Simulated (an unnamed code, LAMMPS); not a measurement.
# Glassy 71SiO2-29BaO (mol %) (65 atoms): cheaper and dearer calculations compared, part 3 of 5

One fixed geometry of glassy 71SiO2-29BaO (mol %) (65 atoms) is solved on a ladder of settings. A setting counts as converged where the r.m.s. difference of forces stays under 1 % of the r.m.s. force.

unnamed code; Kohn-Sham DFT, PBE, PAW (set soft_2), plane waves.

The cell: 17 Si, 7 Ba and 41 O. The quench rate of 100 K/ps is many orders above laboratory rates. The network of bonds at the start is that of the classical potential that made the cell. The Brillouin zone is sampled at Γ only, in a cell whose shortest periodic width is 10 Å. The levels lack spin–orbit coupling.

So far. Step 4 (Cutoff 300 eV): Forces differ from the reference by 22 meV/Å r.m.s., 1.6 % of their size, over a tolerance of 1 %; the energy by +300 meV/atom, the pressure by +0.023 GPa and the gap by -0.030 eV. The setting is coarser than the default on purpose. Step 5 (Charge -1 (smearing 0.025 eV, spin polarised)): Forces differ from the reference by 54 meV/Å r.m.s., 4.0 % of their size. It took 1.6 times the reference's time (shared host, so rough).

### 6. Spin polarised

Spin is switched on, but no starting moments are typed.

Contents of input.yaml:

```yaml
crystal:
  lattice:
    - [10.03371, 0.0, 0.0]
    - [0.0, 10.03371, 0.0]
    - [0.0, 0.0, 10.03371]
  atoms:
    [... the 65 atom lines of step 3 ...]
kpoints:
  mp_grid: { grid: [1, 1, 1] }
hamiltonian:
  xc: pbe
scf:
  occupations: { method: fermi_dirac, width: 0.05 }
  lower_state_search: "off"
output:
  forces: true
  stress: true
  populations: true
  dos:
    method: { smearing: { sigma: 0.08 } }
    de: 0.1
    projected: { site_lists: { Ba: [Ba], O: [O], Si: [Si] } }
  eigenvalues: true
magnetization:
  spin_polarized: true
```

Started as:

```bash
$ dft run input.yaml --threads 4 --pin off --max-ram 8192MiB --backend cpu --events-out ev --progress --plain --runs-dir out
```

Numbers of over 12 decimals in the logs are rounded to 6 here.

What it wrote:

```text
[...]
Crystal: 65 atoms, lattice volume = 1010.147 Å³
Basis set: ecut = 420 eV, 19837 PW (Γ), exchange–correlation on 144×144×144 points (8 copies of the dense FFT grid, shifted against one another)
Bands: 257, of which v1, the nominal top of the filled ones, is band 192 counted from 1 (191 counted from 0)
Symmetry: 1 space group operations
[...]
k-points: 1
[...]
SCF iter   1: F=—  HF=-75833.728380 eV  |F-HF|=—  |Δ(HF+E_count)|=         —  Δρ=4.15e-2 (↑4.15e-2 ↓4.15e-2)  dr2=1.14e2  dr2_m=0.00e0  M=0.000 μB ∫|m|=0.000 μB  β_m=0.30  ethr=3.10e-3  ⟨swp⟩=8.0  Hψ=1419  notcnv=0  defer=52
[...]
SCF iter   3: F=—  HF=-75797.462751 eV  |F-HF|=—  |Δ(HF+E_count)|=    1.51e1  Δρ=8.49e-3 (↑8.49e-3 ↓8.49e-3)  dr2=8.44e0  dr2_m=0.00e0  M=0.000 μB ∫|m|=0.000 μB  β_m=0.61  ethr=3.10e-3  ⟨swp⟩=5.0  Hψ=722  notcnv=0  defer=56
[...]
SCF iter  14: F=—  HF=-75795.043093 eV  |F-HF|=—  |Δ(HF+E_count)|=   4.46e-7  Δρ=1.58e-6 (↑1.58e-6 ↓1.58e-6)  dr2=1.15e-7  dr2_m=0.00e0  M=0.000 μB ∫|m|=0.000 μB  β_m=0.86  ethr=1.49e-10  ⟨swp⟩=2.0  Hψ=351  notcnv=0  defer=60
SCF iter  15: F=-75795.043093 eV  HF=-75795.043093 eV  |F-HF|=4.31e-8  |Δ(HF+E_count)|=   8.01e-8  Δρ=1.49e-6 (↑1.49e-6 ↓1.49e-6)  dr2=7.45e-8  dr2_m=0.00e0  M=0.000 μB ∫|m|=0.000 μB  ethr=2.60e-11  ⟨swp⟩=21.0  Hψ=1863  notcnv=0
SCF 1 converged in 15 iterations: F = -75795.043093 eV  dr2 = 7.45e-8
[...]
SCF converged after 15 iterations
Magnetization: 0.0000 μB (192.0000 up, 192.0000 down)
Absolute magnetization: 0.0000 μB (∫|ρ↑−ρ↓|)
[...]
Per-site moments (μB) at R_I (Å): [(0.0, 0.647638), (0.0, 0.633936), (0.0, 0.639992), (0.0, 0.658731), (0.0, 0.634475), (0.0, 0.643590), (0.0, 0.641538), (0.0, 0.619153), [...]
Free energy (F): -75795.043093 eV
[...]
Internal energy: -75795.043093 eV  (E = F + TS)
E sigma→0 (E₀):  -75795.043093 eV
Fermi energy:    6.652152 eV
[...]
Σ components = -75795.043093   (vs F -75795.043093, Δ=0.00e0)
--- Forces (eV/Å), atoms counted from 1 ---
  atom   1  Si     0.63718165     3.06495443     1.76298662
  atom   2  Si     0.90622616     0.28220633     5.04107788
  atom   3  Si     0.32809686    -0.06924506    -2.12487197
  atom   4  Si    -0.77470140     0.61712556     0.20299911
[...]
atom  65  O      1.07630555     1.00028686     0.90093516
  max |Σ_I F_I| component: 5.00e-5 eV/Å
--- Stress (GPa, compression-positive) ---
        5.710192       1.056468       1.024248
        1.056466       5.796083       0.197382
        1.024249       0.197382       3.492089
  P = ⅓ Tr σ = 4.9995 GPa (49.995 kbar)
--- Band table (eV) ---
[...]
--- Löwdin populations: 65 sites ---
  site symbol       q [e]    m [muB]
     0     Si      2.2316     0.0000
     1     Si      2.3025     0.0000
     2     Si      2.2443     0.0000
[...]
64      O      7.0212     0.0000
  spilling = 0.014213 (of n_electrons = 384.000000)
```

Elapsed: 8.4 s, on 4 threads of Intel Xeon 6975P-C (Granite Rapids), shared host; peak memory 1.7 GiB; 30 s of CPU time.

Keys that differ from the reference: magnetization.spin_polarized = true and scf.lower_state_search = "off".

Forces differ from the reference by 0.025 meV/Å r.m.s., 0.0018 % of their size. The run ended on the unpolarised solution; from a start without moments that doesn't show that none is preferred.

The run gave:

- free energy: -75795.0431 eV
- free energy per atom: -1166.0776 eV/atom
- SCF cycles: 15
- pressure: 4.999 GPa
- r.m.s. force component: 1.34 eV/Å
- longest force: 5.13 eV/Å
- Fermi energy: 6.652 eV
- gap (highest filled to lowest empty level): 3.581 eV
- spilling of the projection: 0.01421

Length of the force by element and coordination:

| element | coordination | atoms | mean length of the force (eV/Å) | spread | least | most |
| --- | --- | --- | --- | --- | --- | --- |
| Ba | all | 7 | 0.878 | 0.344 | 0.397 | 1.59 |
| Ba | 6 | 1 | 0.967 | 0 | 0.967 | 0.967 |
| Ba | 7 | 1 | 0.840 | 0 | 0.840 | 0.840 |
| Ba | 8 | 3 | 0.595 | 0.144 | 0.397 | 0.735 |
| Ba | 9 | 1 | 1.59 | 0 | 1.59 | 1.59 |
| Ba | 11 | 1 | 0.965 | 0 | 0.965 | 0.965 |
| O | all | 41 | 2.04 | 1.06 | 0.223 | 4.44 |
| O | 2 | 9 | 2.45 | 1.14 | 1.05 | 4.44 |
| O | 3 | 22 | 1.85 | 1.04 | 0.344 | 4.34 |
| O | 4 | 9 | 2.16 | 0.935 | 0.223 | 3.54 |
| O | 5 | 1 | 1.41 | 0 | 1.41 | 1.41 |
| Si | all | 17 | 2.47 | 1.17 | 1.01 | 5.13 |

Löwdin charges by element and coordination (they lack the spilled electrons, 0.084 e an atom on average):

| element | coordination | atoms | mean charge (e) | spread | least | most |
| --- | --- | --- | --- | --- | --- | --- |
| Ba | all | 7 | 1.84 | 0.013 | 1.81 | 1.85 |
| Ba | 6 | 1 | 1.83 | 0 | 1.83 | 1.83 |
| Ba | 7 | 1 | 1.81 | 0 | 1.81 | 1.81 |
| Ba | 8 | 3 | 1.84 | 0.0017 | 1.84 | 1.84 |
| Ba | 9 | 1 | 1.84 | 0 | 1.84 | 1.84 |
| Ba | 11 | 1 | 1.85 | 0 | 1.85 | 1.85 |
| O | all | 41 | -0.885 | 0.092 | -1.04 | -0.795 |
| O | 2 | 9 | -0.826 | 0.0558 | -0.983 | -0.801 |
| O | 3 | 22 | -0.871 | 0.0784 | -1.03 | -0.795 |
| O | 4 | 9 | -0.964 | 0.0883 | -1.04 | -0.833 |
| O | 5 | 1 | -1.03 | 0 | -1.03 | -1.03 |
| Si | all | 17 | 1.70 | 0.0537 | 1.60 | 1.78 |

Density of states as counts of states in windows of 1 eV (from the Fermi level), total and the larger projections:

| from (eV) | to (eV) | total up | total down | O p | Si p |
| --- | --- | --- | --- | --- | --- |
| -10 | -9 | 5.0 | 5.0 | 7.3 | 1.4 |
| -9 | -8 | 11.1 | 11.1 | 17.0 | 4.2 |
| -8 | -7 | 2.1 | 2.1 | 3.2 | 0.7 |
| -7 | -6 | 16.0 | 16.0 | 26.6 | 2.6 |
| -6 | -5 | 20.4 | 20.4 | 35.8 | 2.1 |
| -5 | -4 | 21.2 | 21.2 | 38.7 | 1.3 |
| -4 | -3 | 19.1 | 19.1 | 35.5 | 0.8 |
| -3 | -2 | 15.3 | 15.3 | 28.8 | 0.7 |
| -2 | -1 | 3.0 | 3.0 | 5.6 | 0.2 |
| -1 | 1 | 0.0 | 0.0 | 0.0 | 0.0 |
| 1 | 2 | 1.0 | 1.0 | 0.0 | 0.0 |
| 2 | 3 | 4.2 | 4.2 | 0.3 | 0.4 |
| 3 | 4 | 11.5 | 11.5 | 0.9 | 2.4 |
| 4 | 5 | 15.7 | 15.7 | 1.6 | 4.2 |

The curve was stored every 0.10 eV, coarse against its broadening of 0.08 eV, so these counts are rough.

Between -26 and -10 eV lie 144 more states.

The levels nearest the highest filled one (over half full), pooled over k-points and spins:

| level less the highest filled one (eV) | occupation |
| --- | --- |
| -0.141 | 1 |
| -0.141 | 1 |
| -0.0699 | 1 |
| -0.0699 | 1 |
| 0 | 1 |
| 0 | 1 |
| 3.58 | 0 |
| 3.58 | 0 |
| 4.32 | 0 |
| 4.32 | 0 |
| 4.43 | 0 |
| 4.43 | 0 |

### 7. Cutoff 600 eV

A higher cutoff tests whether the basis of the reference is converged. It goes from 420 to 600 eV.

input.yaml, the sections that differ from step 6:

```yaml
scf:
  occupations: { method: fermi_dirac, width: 0.05 }
output:
  forces: true
  stress: true
  populations: true
  dos:
    method: { smearing: { sigma: 0.15 } }
    de: 0.1
    projected: { site_lists: { Ba: [Ba], O: [O], Si: [Si] } }
  eigenvalues: true
basis:
  ecutwfc: "600 eV"
# crystal, kpoints, hamiltonian: as in step 6
# magnetization: removed
```

What it wrote:

```text
[...]
Crystal: 65 atoms, lattice volume = 1010.147 Å³
Basis set: ecut = 600 eV, 33641 PW (Γ), exchange–correlation on 162×162×162 points (8 copies of the dense FFT grid, shifted against one another)
Bands: 257, of which v1, the nominal top of the filled ones, is band 192 counted from 1 (191 counted from 0)
Symmetry: 1 space group operations
[...]
k-points: 1
[...]
SCF iter   1: F=—  HF=-75795.256717 eV  |F-HF|=—  |Δ(HF+E_count)|=         —  Δρ=2.09e-3  dr2=3.83e-2  ethr=1.77e-3  ⟨swp⟩=7.0  Hψ=1322  notcnv=0  defer=41
[...]
SCF iter   8: F=—  HF=-75795.262999 eV  |F-HF|=—  |Δ(HF+E_count)|=   6.44e-7  Δρ=6.33e-6  dr2=3.44e-7  ethr=2.17e-10  ⟨swp⟩=2.0  Hψ=355  notcnv=0  defer=60
SCF iter   9: F=-75795.263000 eV  HF=-75795.263000 eV  |F-HF|=1.82e-8  |Δ(HF+E_count)|=   2.92e-8  Δρ=1.29e-6  dr2=1.71e-8  ethr=2.60e-11  ⟨swp⟩=18.0  Hψ=2044  notcnv=0
SCF 1 converged in 9 iterations: F = -75795.263000 eV  dr2 = 1.71e-8
[...]
SCF converged after 9 iterations
Free energy (F): -75795.263000 eV
[...]
Internal energy: -75795.263000 eV  (E = F + TS)
E sigma→0 (E₀):  -75795.263000 eV
Fermi energy:    6.652457 eV
[...]
Σ components = -75795.263000   (vs F -75795.263000, Δ=0.00e0)
--- Forces (eV/Å), atoms counted from 1 ---
  atom   1  Si     0.63707685     3.06498618     1.76253902
  atom   2  Si     0.90593737     0.28207157     5.04112560
  atom   3  Si     0.32871056    -0.06911759    -2.12479719
  atom   4  Si    -0.77460762     0.61745877     0.20303188
[...]
atom  65  O      1.07599130     1.00035333     0.90068392
  max |Σ_I F_I| component: 2.12e-5 eV/Å
--- Stress (GPa, compression-positive) ---
        5.710461       1.056158       1.024885
        1.056156       5.796202       0.196998
        1.024886       0.196998       3.491621
  P = ⅓ Tr σ = 4.9994 GPa (49.994 kbar)
--- Band table (eV) ---
[...]
--- Löwdin populations: 65 sites ---
  site symbol       q [e]
     0     Si      2.2323
     1     Si      2.3032
     2     Si      2.2449
[...]
64      O      7.0205
  spilling = 0.014259 (of n_electrons = 384.000000)
```

Run time: 9.1 s. Hardware: 4 threads; peak memory 1.7 GiB; 32 s of CPU time.

Forces differ from the reference by 0.46 meV/Å r.m.s., 0.034 % of their size, well within a tolerance of 1 %; the energy by -3.4 meV/atom.

### 8. Functional BLYP

BLYP pairs Becke exchange with LYP correlation, a common choice for molecules and liquids; it tends to underbind solids.

This step: Kohn-Sham DFT, BLYP, PAW (set soft_2), plane waves (unnamed code).

Changes to input.yaml since step 7:

```diff
@@ -10,3 +10,3 @@
 hamiltonian:
-  xc: pbe
+  xc: blyp
 scf:
@@ -22,3 +22 @@
   eigenvalues: true
-basis:
-  ecutwfc: "600 eV"
```

What it wrote:

```text
[...]
Crystal: 65 atoms, lattice volume = 1010.147 Å³
Basis set: ecut = 420 eV, 19837 PW (Γ), exchange–correlation on 144×144×144 points (8 copies of the dense FFT grid, shifted against one another)
Bands: 257, of which v1, the nominal top of the filled ones, is band 192 counted from 1 (191 counted from 0)
Symmetry: 1 space group operations
[...]
k-points: 1
[...]
SCF iter   1: F=—  HF=-76073.454073 eV  |F-HF|=—  |Δ(HF+E_count)|=         —  Δρ=1.46e-2  dr2=1.41e0  ethr=1.77e-3  ⟨swp⟩=7.0  Hψ=1297  notcnv=0  defer=42
[...]
SCF iter   9: F=—  HF=-76073.054072 eV  |F-HF|=—  |Δ(HF+E_count)|=   1.20e-7  Δρ=4.11e-6  dr2=1.47e-7  ethr=1.83e-10  ⟨swp⟩=2.0  Hψ=369  notcnv=0  defer=60
SCF iter  10: F=-76073.054072 eV  HF=-76073.054072 eV  |F-HF|=5.54e-9  |Δ(HF+E_count)|=   9.52e-9  Δρ=8.92e-7  dr2=9.29e-9  ethr=2.60e-11  ⟨swp⟩=19.0  Hψ=1840  notcnv=0
SCF 1 converged in 10 iterations: F = -76073.054072 eV  dr2 = 9.29e-9
[...]
SCF converged after 10 iterations
Free energy (F): -76073.054072 eV
[...]
Internal energy: -76073.054072 eV  (E = F + TS)
E sigma→0 (E₀):  -76073.054072 eV
Fermi energy:    6.952344 eV
[...]
Σ components = -76073.054072   (vs F -76073.054072, Δ=0.00e0)
--- Forces (eV/Å), atoms counted from 1 ---
  atom   1  Si     0.68064586     3.00911793     1.80440670
  atom   2  Si     0.93531570     0.34979437     5.06665196
  atom   3  Si     0.30254164    -0.07930455    -2.10156327
  atom   4  Si    -0.78696408     0.57125549     0.25060215
[...]
atom  65  O      1.02898508     0.98094854     0.86710646
  max |Σ_I F_I| component: 4.25e-5 eV/Å
--- Stress (GPa, compression-positive) ---
        7.315615       1.028857       1.066002
        1.028863       7.452379       0.296861
        1.065997       0.296861       5.105473
  P = ⅓ Tr σ = 6.6245 GPa (66.245 kbar)
--- Band table (eV) ---
[...]
--- Löwdin populations: 65 sites ---
  site symbol       q [e]
     0     Si      2.2099
     1     Si      2.2785
     2     Si      2.2217
[...]
64      O      7.0325
  spilling = 0.013938 (of n_electrons = 384.000000)
```

The job ended after 6 s (4 threads; peak memory 1.2 GiB).

Forces differ from the reference by 41 meV/Å r.m.s., 3.1 % of their size; the pressure by +1.6 GPa and the gap by +0.039 eV.

### 9. Support functions medium

With localised support functions most steps grow linearly with size, though the diagonalisation grows faster unless the density matrix is cut; this run measures error and cost at this size. Besides, the program derives a nominal cutoff of 464 eV for this run, against the reference's 420.

This step: Kohn-Sham DFT, PBE, PAW (set soft_2), localised support functions (medium) (unnamed code).

Changes to input.yaml since step 8:

```diff
@@ -10,5 +10,7 @@
 hamiltonian:
-  xc: blyp
+  xc: pbe
 scf:
   occupations: { method: fermi_dirac, width: 0.05 }
+  eigensolver: { kind: { support_functions: { accuracy: medium } } }
+  max_iter: 150
 output:
```

What it wrote:

```text
Warning: scf.eigensolver.kind.support_functions: disabling space-group detection — the functions' gradient is summed over unrotated k-points, so no spatial operation reduces the k-mesh or symmetrises the density; time reversal is kept, so that k and −k are solved as one point where they differ and the mesh holds both, and exact exchange and, on two spinor components, a DFT+U term hold to it where the run has them: [...]
Warning: basis.ecutwfc = 464 eV, auto-derived: no grid that the accuracy of the support functions lays serves the files at the lower one that their records recommend; a deck with other species or settings can derive another value
settings of this run that can trade accuracy for cost: scf.eigensolver.kind.support_functions [...]
[...]
Crystal: 65 atoms, lattice volume = 1010.147 Å³
Basis set: ecut = 464 eV, 22983 PW (Γ), exchange–correlation on 150×150×150 points (8 copies of the dense FFT grid, shifted against one another)
Bands: 231, of which v1, the nominal top of the filled ones, is band 192 counted from 1 (191 counted from 0)
Symmetry: 1 space group operations
k-points: 1
[...]
SCF iter   1: F=—  HF=-75790.765363 eV  |F-HF|=—  |Δ(HF+E_count)|=         —  Δρ=9.11e-2  dr2=1.18e2  ethr=1.00e-1
[...]
SCF iter  16: F=—  HF=-75795.303028 eV  |F-HF|=—  |Δ(HF+E_count)|=   2.31e-3  Δρ=1.50e-5  dr2=1.89e-6  ethr=5.96e-10  κ⁻¹=2.6e-5(r=7)
SCF iter  17: F=-75795.304871 eV  HF=-75795.304871 eV  |F-HF|=9.54e-8  |Δ(HF+E_count)|=   1.84e-3  Δρ=4.47e-6  dr2=2.74e-7  ethr=4.91e-10
SCF 1 converged in 17 iterations: F = -75795.334792 eV  dr2 = 2.74e-7
[...]
output.dos: on the support functions the solved levels are converged up to 4.217 eV from the Fermi level, so that the curves end at 3.352 eV, below the run's highest bands: a larger scf.n_extra_bands or scf.max_iter (beside forces or a stress its default or more) can extend them
SCF converged after 17 iterations
Stability not checked: this state was not tested for a lower state beside it, because the mixer in use, unlike msr1, does not test its closes by its own steps (another_mixer; see scf.mixing.algorithm and scf.lower_state_search)
Free energy (F): -75795.334792 eV
[...]
Internal energy: -75795.334792 eV  (E = F + TS)
E sigma→0 (E₀):  -75795.334792 eV
Fermi energy:    6.652937 eV
[...]
Σ components = -75795.334792   (vs F -75795.334792, Δ=0.00e0)
--- Forces (eV/Å), atoms counted from 1 ---
  atom   1  Si     0.63753568     3.06590791     1.76302169
  atom   2  Si     0.90647578     0.28239984     5.04138316
  atom   3  Si     0.32854611    -0.06963019    -2.12564439
  atom   4  Si    -0.77465067     0.61694226     0.20195897
[...]
atom  65  O      1.07500003     1.00051306     0.90043935
  max |Σ_I F_I| component: 5.87e-3 eV/Å
--- Stress (GPa, compression-positive) ---
        5.713208       1.055800       1.025118
        1.055799       5.798189       0.197273
        1.025120       0.197270       3.493762
  P = ⅓ Tr σ = 5.0017 GPa (50.017 kbar)
--- Band table (eV) ---
[...]
--- Löwdin populations: 65 sites ---
  site symbol       q [e]
     0     Si      2.2321
     1     Si      2.3029
     2     Si      2.2448
[...]
64      O      7.0207
  spilling = 0.014245 (of n_electrons = 384.000000)
[...]
```

The job ended after 1.7 min (4 threads; peak memory 2.6 GiB; 6.7 min of CPU time).

The program notes that the band table was not solved further than the SCF left it and it switched symmetry off.

Keys that differ from the reference: support_functions.accuracy = "medium" and scf.max_iter = 150.

Forces differ from the reference by 0.79 meV/Å r.m.s., 0.059 % of their size, well within a tolerance of 1 %; the energy by -4.5 meV/atom. It took 1.7 min and 17 cycles; the reference's time can't be set against it, since the two runs asked for unlike analyses.

[end of part 3 of 5]

[Logs are printed without paths, hosts, clocks, repeated set-up lines and the standing remarks that a program may print on its own settings, such as how far it seeks lower states.]

[Hosts, paths, dates, database ids (printed as entryN), source tags and the programs' standing remarks are cut or masked in the printed files.]
